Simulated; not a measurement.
# Band gap of Ge3H (hydrogen-terminated (001) film, symmetric dihydride, 12 layers) from density functionals to GW

Aim: the gap of Ge3H (hydrogen-terminated (001) film, symmetric dihydride, 12 layers) at several levels of theory on one structure, with the time that each takes.

Method: density functionals, hybrids and G0W0, plane waves, PAW.

## Step 1: Starting point

The cell holds 16 atoms: 12 Ge and 4 H. Its edges and angles: a = 4.001 Å, b = 4.001 Å, c = 57.900 Å, α = 90.0°, β = 90.0°, γ = 90.0°. It derives from Ge. Vacuum lies along c.

As a file:

```cif
data_structure
_symmetry_space_group_name_H-M 'P 1'
_symmetry_Int_Tables_number 1
_cell_length_a 4.0008
_cell_length_b 4.0008
_cell_length_c 57.9000
_cell_angle_alpha 90.000
_cell_angle_beta 90.000
_cell_angle_gamma 90.000
_cell_volume 926.78
loop_
_atom_site_label
_atom_site_type_symbol
_atom_site_fract_x
_atom_site_fract_y
_atom_site_fract_z
_atom_site_occupancy
Ge1 Ge 0.00000 0.00000 0.36617 1
Ge2 Ge 0.00000 0.50000 0.39006 1
Ge3 Ge 0.50000 0.50000 0.41446 1
Ge4 Ge 0.50000 0.00000 0.43885 1
Ge5 Ge 0.00000 0.00000 0.46330 1
Ge6 Ge 0.00000 0.50000 0.48777 1
Ge7 Ge 0.50000 0.50000 0.51223 1
Ge8 Ge 0.50000 0.00000 0.53670 1
Ge9 Ge 0.00000 0.00000 0.56115 1
Ge10 Ge 0.00000 0.50000 0.58554 1
Ge11 Ge 0.50000 0.50000 0.60994 1
Ge12 Ge 0.50000 0.00000 0.63383 1
H13 H 0.30483 0.00000 0.35002 1
H14 H 0.69517 0.00000 0.35002 1
H15 H 0.19517 0.00000 0.64998 1
H16 H 0.80483 0.00000 0.64998 1
```

The structure was relaxed with PBEsol (ions only). The runs that relaxed it are not among those shown. The Coulomb interaction is cut off across the vacuum.

## Step 2: PBEsol on the 6×6×1 mesh

Levels along a band path, at the cheap level, show where the edges lie and whether the meshes to come will hold them.

This step: DFT, PBEsol, plane waves, PAW; PAW set soft_1.

File input.yaml:

```yaml
crystal:
  lattice:
    - [4.000810168, 0.0, 0.0]
    - [0.0, 4.000810168, 0.0]
    - [0.0, 0.0, 57.9]
  atoms:
    - { symbol: Ge, position: [0.0, 0.0, 0.366173649] }
    - { symbol: Ge, position: [1.0, 0.5, 0.3900647098] }
    - { symbol: Ge, position: [0.5, 0.5, 0.4144551672] }
    - { symbol: Ge, position: [0.5, 1.0, 0.4388543151] }
    - { symbol: Ge, position: [0.0, 0.0, 0.4633043648] }
    - { symbol: Ge, position: [1.0, 0.5, 0.4877660113] }
    - { symbol: Ge, position: [0.5, 0.5, 0.5122339887] }
    - { symbol: Ge, position: [0.5, 1.0, 0.5366956352] }
    - { symbol: Ge, position: [0.0, 0.0, 0.5611456849] }
    - { symbol: Ge, position: [1.0, 0.5, 0.5855448328] }
    - { symbol: Ge, position: [0.5, 0.5, 0.6099352902] }
    - { symbol: Ge, position: [0.5, 1.0, 0.633826351] }
    - { symbol: H, position: [0.3048298095, 1.0, 0.3500164872] }
    - { symbol: H, position: [0.6951701905, 1.0, 0.3500164872] }
    - { symbol: H, position: [0.1951701905, 1.0, 0.6499835128] }
    - { symbol: H, position: [0.8048298095, 0.0, 0.6499835128] }
  periodic: [true, true, false]
kpoints:
  mp_grid: { grid: [6, 6, 1] }
  band_path:
    path: [[0, 0, 0], [0.5, 0, 0], [0.5, 0.5, 0], [0, 0.5, 0], [0, 0, 0]]
    npoints: 10
hamiltonian:
  xc: pbesol
  pseudopotentials: { kind: paw, paw: { folder: soft_1 }, xc_functional: pbe }
scf:
  occupations: { method: fermi_dirac, width: 0.02 }
  n_extra_bands: 9
output:
  eigenvalues: true
  write_density: true
  write_potential: true
  elf: true
  volumetric_format: npy
```

Command:

```bash
$ dft run input.yaml --threads 3 --pin off --max-ram 92160MiB --backend cuda --events-out ev --progress --plain --runs-dir out --devices 1 --max-vram 13GiB
```

Numbers of over 12 decimals in the logs are rounded to 6 here.

The program printed:

```text
scf.n_extra_bands = 9 over 86 filled bands (N_el = 172.0): the run solves 95 bands
GPUs: using 1 of 1 available (devices: 1).
Engine: dft, x86_64-unknown-linux-gnu
Pseudopotentials: kind: paw
Pseudopotential: Ge, paw, valence charge 14, recommended cutoff 420 eV (normal), soft_1/Ge.paw
Pseudopotential: H, paw, valence charge 1, recommended cutoff 420 eV (normal), soft_1/H.paw
Functional definition: PBEsol
  exchange = pbesol_x
  correlation = pbesol_c
device memory: the entry about to start is reckoned to put 8.1 GiB on a device that reports 63.8 GiB free (of which the cap on the GPU budget leaves the run 13.0 GiB)
GPU FFT provider: cuFFT
GPU libraries: cuBLAS 13.8.2, cuFFT 12.4.0, cuSOLVER 12.3.4
Crystal: 16 atoms, lattice volume = 926.775 Å³
Basis set: ecut = 420 eV, 18137 PW (Γ)
Bands: 95, of which v1, the nominal top of the filled ones, is band 86 counted from 1 (85 counted from 0)
Symmetry: 8 space group operations
Space group: Pmma (ITA 51), of the structure as read, at distance tolerance 9.7e-5 Å
k-points: 16 of 36
Non-local potential: Ge, projectors of the file, l = 0: 2, l = 1: 2, l = 2: 3, l = 3: 1
Non-local potential: H, projectors of the file, l = 0: 2, l = 1: 1
PAW form: soft (Blöchl's): semilocal exchange-correlation on the pseudo side does not see the compensation charge
PAW frozen core: Ge, regenerated for the run's functional, and the local potential with it (the file was generated under x = pbe(κ = 0.804, μ = 0.219515), c = pbe(β = 0.066725))
PAW one-centre angular grid: Ge, 590 points (default); XC on 64 Gauss nodes
PAW one-centre angular grid: H, 110 points (default); XC on 64 Gauss nodes
Initial density: superposition of atomic densities (neutral atoms: chi_scale 0, normalization atom)
Initial wavefunctions: pseudopotential atomic-orbital guess
GPU buffer pool allocated for 291600 grid points (all kernels)
GPU transforms: local potential and band sums: pruned to the plane-wave sphere, on 27×27×400
Functional: x = pbesol(κ = 0.804, μ = 0.123457), c = pbesol(β = 0.046)
iter 1 solved again at ethr=3.06e-3 eV; its pass at ethr=3.10e-3 eV (dr2=5.27e0 eV) is discarded
SCF iter   1: F=—  HF=-51104.547296 eV  |F-HF|=—  |Δ(HF+E_count)|=         —  Δρ=2.59e-2  dr2=5.23e0  ethr=3.06e-3  ⟨swp⟩=1.0  Hψ=8657  notcnv=0
preconditioner: auto → Resta (q_TF=auto, 2.061 Å⁻¹)  ε∞=1.6  [insulator: Δε(μ)=0.620 eV  Ē_g=20.998 eV  σ=0.020 eV  W_gap=1.00  n_scr=136 (ndim 8)  ℏωp=16.0 eV  f_vac=0.659  D(μ)=0.00/eV (n_scr^D=0)  ε∞_Penn≈1.6  vacuum switching on, ρ_ref=3.2e-2 e/Å³]
SCF iter   2: F=—  HF=-51103.552250 eV  |F-HF|=—  |Δ(HF+E_count)|=   9.95e-1  Δρ=1.20e-2  dr2=1.57e0  ethr=3.04e-3  ⟨swp⟩=3.2  Hψ=2188  notcnv=0  defer=2
SCF iter   3: F=—  HF=-51104.997494 eV  |F-HF|=—  |Δ(HF+E_count)|=    1.45e0  Δρ=8.73e-3  dr2=2.79e1  ethr=9.15e-4  ⟨swp⟩=4.6  Hψ=2668  notcnv=0  defer=33  recentre
SCF iter   4: F=—  HF=-51103.298131 eV  |F-HF|=—  |Δ(HF+E_count)|=    1.70e0  Δρ=2.22e-3  dr2=4.06e-1  ethr=9.15e-4  ⟨swp⟩=4.2  Hψ=2336  notcnv=0  defer=42
SCF iter   5: F=—  HF=-51103.261489 eV  |F-HF|=—  |Δ(HF+E_count)|=   3.66e-2  Δρ=1.37e-3  dr2=3.53e-2  ethr=2.36e-4  ⟨swp⟩=3.4  Hψ=2369  notcnv=0  defer=39
SCF iter   6: F=—  HF=-51103.260773 eV  |F-HF|=—  |Δ(HF+E_count)|=   7.16e-4  Δρ=5.11e-4  dr2=2.67e-3  ethr=2.06e-5  ⟨swp⟩=3.0  Hψ=2092  notcnv=0  defer=39
SCF iter   7: F=—  HF=-51103.261100 eV  |F-HF|=—  |Δ(HF+E_count)|=   3.26e-4  Δρ=1.25e-4  dr2=1.09e-3  ethr=1.55e-6  ⟨swp⟩=2.8  Hψ=1996  notcnv=0  defer=39
SCF iter   8: F=—  HF=-51103.260947 eV  |F-HF|=—  |Δ(HF+E_count)|=   1.52e-4  Δρ=4.05e-5  dr2=8.25e-5  ethr=6.36e-7  ⟨swp⟩=2.1  Hψ=1750  notcnv=0  defer=39
SCF iter   9: F=—  HF=-51103.261207 eV  |F-HF|=—  |Δ(HF+E_count)|=   2.60e-4  Δρ=1.28e-5  dr2=3.65e-6  ethr=4.80e-8  ⟨swp⟩=2.3  Hψ=1946  notcnv=0  defer=39
SCF iter  10: F=—  HF=-51103.261207 eV  |F-HF|=—  |Δ(HF+E_count)|=   2.64e-7  Δρ=3.98e-6  dr2=1.41e-6  ethr=2.12e-9  ⟨swp⟩=3.6  Hψ=3214  notcnv=0  defer=39
SCF iter  11: F=-51103.261207 eV  HF=-51103.261207 eV  |F-HF|=5.13e-8  |Δ(HF+E_count)|=   9.68e-8  Δρ=1.27e-6  dr2=6.69e-8  ethr=5.81e-11  ⟨swp⟩=11.9  Hψ=5662  notcnv=0
SCF 1 converged in 11 iterations: F = -51103.261207 eV  dr2 = 6.69e-8
[...]
device memory: the entry about to start is reckoned to put 6.2 GiB on a device that reports 53.6 GiB free (of which the cap on the GPU budget leaves the run 12.9 GiB)
NSCF: frozen V_eff on 41 k-points
WARN: The output density's exchange-correlation potential varies sharply where the density is thin. Do not read a vacuum level from v_tot or v_xc, or from such a field of the output density. On a cell that repeats whose density bears no net charge and no dipole along the vacuum's axis use v_es (v_loc + v_h of the components); under efield.dipole_correction with no amplitude use v_es + v_field, which holds any externa [...]
SCF converged after 11 iterations
Free energy (F): -51103.261207 eV
Harris-Foulkes:  -51103.261207 eV  (|F-HF|=5.13e-8)
Internal energy: -51103.261207 eV  (E = F + TS)
E sigma→0 (E₀):  -51103.261207 eV
Fermi energy:    -4.053675 eV
--- Per-component energies (eV) ---
  E_band       = -3961.975359
  E_kinetic    = 1167.938400
  E_local      = -1480809.174660  (includes V_loc(G=0)·N_el)
  E_nonlocal   = 2639.415541
  E_hartree    = 738688.563165
  E_xc         = -886.929819
  E_vxc        = -826.011714  (∫ρ·V_xc dr)
  E_paw        = -23675.491068  (= ΣΔE_a)
  E_vpaw       = -3511.074822  (= ΣTr[D̂ρ^β])
  E_aug_tail   = -0.003472  (compensation charges beyond the density's cutoff)
  E_ewald      = 711761.405452
  E_core_change = 11.015253  (= ΣΔE_core)
  E_smearing   = -0.000000  (= −TS)
  E_closure    = -0.000000  (closes the sum)
  Σ components = -51103.261207   (vs F -51103.261207, Δ=0.00e0)
--- Band table (eV; the first three rows and the last of 16) ---
  k-point 0: bands = [... 82 lower, -5.0353, -5.0304, -4.3969, -4.3893, -3.7268, -3.5270, -3.5169, -3.2358, ... 5 higher]
  k-point 1: bands = [... 82 lower, -5.3131, -5.0458, -4.9337, -4.5030, -3.1672, -3.0435, -2.9602, -2.7677, ... 5 higher]
  k-point 2: bands = [... 82 lower, -5.6948, -5.5713, -5.1888, -4.9129, -3.4509, -3.4241, -2.7413, -2.7330, ... 5 higher]
  k-point 15: bands = [... 82 lower, -7.2901, -7.2901, -7.2879, -7.2879, -3.1493, -3.1493, -3.0764, -3.0764, ... 5 higher]
  ° read free of the cell's end (the report's vacuum.weakly_bound_levels)
```

Run time: 19 s. Hardware: 1 × NVIDIA H100 80GB HBM3 (shared by 6 runs) with 3 threads of AMD EPYC 7R13 (Zen 3), shared host; peak memory 1.5 GiB.

In the SCF lines HF is the Harris–Foulkes energy and dr2 the Hartree energy of the density residual, in eV; the loop may stop once dr2 is under the threshold and the program's other checks hold. Hψ counts applications of the Hamiltonian.

Numbers from this step:

```yaml
filled_bands: 86
gap: 0.6625 eV
valence_top_at: Γ
conduction_bottom_at: Γ
least_direct_gap: 0.6625 eV
cell_height: 57.9 Å
thickness_between_outer_atoms: 17.37 Å
ionisation_potential_top_face: 4.389 eV
electron_affinity_top_face: 3.727 eV
```

The gap is direct, at Γ.

## Step 3: PBEsol+SOC on the 6×6×1 mesh

Spin-orbit coupling can split or shift the edges; a non-collinear run measures by how much.

This step: DFT, PBEsol with spin-orbit coupling, plane waves, PAW; PAW set soft_1.

input.yaml, as its differences from that of step 2:

```diff
@@ -26,15 +26,14 @@
   band_path:
-    path: [[0, 0, 0], [0.5, 0, 0], [0.5, 0.5, 0], [0, 0.5, 0], [0, 0, 0]]
-    npoints: 10
+    path: [[0.0, 0.0, 0.0], [0.5, 0.0, 0.0], [0.5, 0.5, 0.0], [0.0, 0.5, 0.0]]
+    npoints: 1
 hamiltonian:
   xc: pbesol
-  pseudopotentials: { kind: paw, paw: { folder: soft_1 }, xc_functional: pbe }
+  pseudopotentials: { kind: paw_fr, paw: { folder: soft_1 }, xc_functional: pbe }
 scf:
   occupations: { method: fermi_dirac, width: 0.02 }
-  n_extra_bands: 9
+  n_extra_bands: 18
+magnetization:
+  noncollinear: true
+  spin_orbit: true
 output:
   eigenvalues: true
-  write_density: true
-  write_potential: true
-  elf: true
-  volumetric_format: npy
```

The program printed:

```text
[...]
GPUs: using 1 of 1 available (devices: 1).
[...]
non-collinear run that drives no moment, with spin-orbit: no starting moment large enough to seed its density (crystal.atoms[].spin), no starting occupations that ask for one, no magnetisation constraint and no magnetic field, so the semilocal B_xc is pinned to zero
[...]
GPU FFT provider: cuFFT
GPU libraries: cuBLAS 13.8.2, cuFFT 12.4.0, cuSOLVER 12.3.4
Crystal: 16 atoms, lattice volume = 926.775 Å³
Basis set: ecut = 420 eV, 18137 PW (Γ)
Bands: 190, of which v1, the nominal top of the filled ones, is band 172 counted from 1 (171 counted from 0)
Symmetry: 8 space group operations + 8 with time reversal
[...]
k-points: 16 of 36
Projection manifold: j_resolved (fully-relativistic pseudo-atomic orbitals)
[...]
GPU buffer pool allocated for 291600 grid points (all kernels)
[...]
site 13: m = (+0.0000, +0.0000, +0.0000) μB, |m| = 0.0000 μB  (R = 0.63 Å)
  site 14: m = (+0.0000, +0.0000, +0.0000) μB, |m| = 0.0000 μB  (R = 0.63 Å)
  site 15: m = (+0.0000, +0.0000, +0.0000) μB, |m| = 0.0000 μB  (R = 0.63 Å)
Free energy (F): -51104.391405 eV
[...]
Internal energy: -51104.391405 eV  (E = F + TS)
E sigma→0 (E₀):  -51104.391405 eV
Entropy (-TS):   -0.000000 eV (-0.000 meV/atom)
Fermi energy:    -4.016186 eV
[...]
--- Band table (eV; the first three rows and the last of 16) ---
  k-point 0: bands = [... 168 lower, -4.4659, -4.4659, -4.3071, -4.3071, -3.7232, -3.7232, -3.5247, -3.5247, ... 14 higher]
  k-point 1: bands = [... 168 lower, -4.9284, -4.9284, -4.4898, -4.4898, -3.1656, -3.1656, -3.0431, -3.0431, ... 14 higher]
  k-point 2: bands = [... 168 lower, -5.1782, -5.1782, -4.9104, -4.9104, -3.4498, -3.4498, -3.4223, -3.4223, ... 14 higher]
  k-point 15: bands = [... 168 lower, -7.2792, -7.2792, -7.2792, -7.2792, -3.1477, -3.1477, -3.1477, -3.1477, ... 14 higher]
  ° read free of the cell's end (the report's vacuum.weakly_bound_levels)
[key lines of the parts left out:]
SCF converged after 11 iterations
Magnetization: |M| = 0.0000 μB,  M = (+0.0000, +0.0000, +0.0000) μB
```

The job ended after 18 s (1 × NVIDIA H100 80GB HBM3 (shared by 6 runs) with 3 threads; peak memory 1.5 GiB).

Numbers from this step:

* gap: 0.5839 eV
* valence top at: Γ
* conduction bottom at: Γ
* least direct gap: 0.5839 eV
* cell height: 57.9 Å
* thickness between outer atoms: 17.37 Å
* ionisation potential (top face): 4.307 eV
* electron affinity (top face): 3.723 eV

The gap stands −0.08 eV against PBEsol.

## Step 4: HSE06 on the 6×6×1 mesh

HSE06 mixes in a quarter of exact exchange at short range. Exchange couples all pairs of k points, which makes a full band path dear, so levels are read on the mesh and at chosen points.

This step: DFT, HSE06, plane waves, PAW; PAW set soft_1.

input.yaml, as its differences from that of step 3:

```diff
@@ -29,10 +29,7 @@
 hamiltonian:
-  xc: pbesol
-  pseudopotentials: { kind: paw_fr, paw: { folder: soft_1 }, xc_functional: pbe }
+  xc: hse06
+  pseudopotentials: { kind: paw, paw: { folder: soft_1 } }
 scf:
-  occupations: { method: fermi_dirac, width: 0.02 }
-  n_extra_bands: 18
-magnetization:
-  noncollinear: true
-  spin_orbit: true
+  occupations: { method: fixed }
+  n_extra_bands: 9
 output:
```

The program printed:

```text
[...]
GPUs: using 1 of 1 available (devices: 1).
[...]
davidson cushion auto → on  (no smearing: the cushion is to keep the highest requested band from converging to the state above it; pin scf.eigensolver.cushion to override)
[...]
GPU FFT provider: cuFFT
GPU libraries: cuBLAS 13.8.2, cuFFT 12.4.0, cuSOLVER 12.3.4
Crystal: 16 atoms, lattice volume = 926.775 Å³
Basis set: ecut = 420 eV, 18137 PW (Γ)
[...]
k-point 0: bands = [... 82 lower, -5.4068, -5.3457, -4.7427, -4.7263, -3.2942, -3.2455, -3.1832, -2.9516, ... 5 higher]
  k-point 1: bands = [... 82 lower, -5.6646, -5.4686, -5.2709, -4.8624, -2.8661, -2.6686, -2.5261, -2.4104, ... 5 higher]
  k-point 2: bands = [... 82 lower, -6.0953, -6.0371, -5.6102, -5.2974, -3.0589, -3.0421, -2.3681, -2.3513, ... 5 higher]
  k-point 15: bands = [... 82 lower, -7.9172, -7.9172, -7.8784, -7.8784, -2.8595, -2.8595, -2.7719, -2.7719, ... 5 higher]
  the weakly bound empty levels are not read free of the cell's end (exact_exchange)
[key lines of the parts left out:]
Free energy (F): -51612.738384 eV
Fermi energy:    -4.726310 eV
```

Run time: 3.9 min. Hardware: 1 × NVIDIA H100 80GB HBM3 (shared by 6 runs) with 3 threads; peak memory 4 GiB.

This step gave:

```
gap                             : 1.426 eV
valence top at                  : Γ
conduction bottom at            : Y
least direct gap                : 1.432 eV
ionisation potential (top face) : 4.726 eV
electron affinity (top face)    : 3.300 eV
```

The gap stands +0.76 eV against PBEsol, and the conduction bottom moves to (0.000, 0.500, 0.000).

(Continued in part 2 of 2.)

[Paths, hosts, dates, memory and timing lines, banners, echoed tables and standing remarks are left out of the program output.]

[Logs are printed without paths, hosts, clocks, repeated set-up lines and the standing remarks that a program may print on its own settings, such as how far it seeks lower states.]

[Runs of the session that timed out or met a known fault of the program may be left out.]

[Cells called generated may have been cut or substituted from an entry of the Crystallography Open Database or the Materials Project.]

[Hosts, paths, dates, database ids (printed as entryN), source tags and the programs' standing remarks are cut or masked in the printed files.]
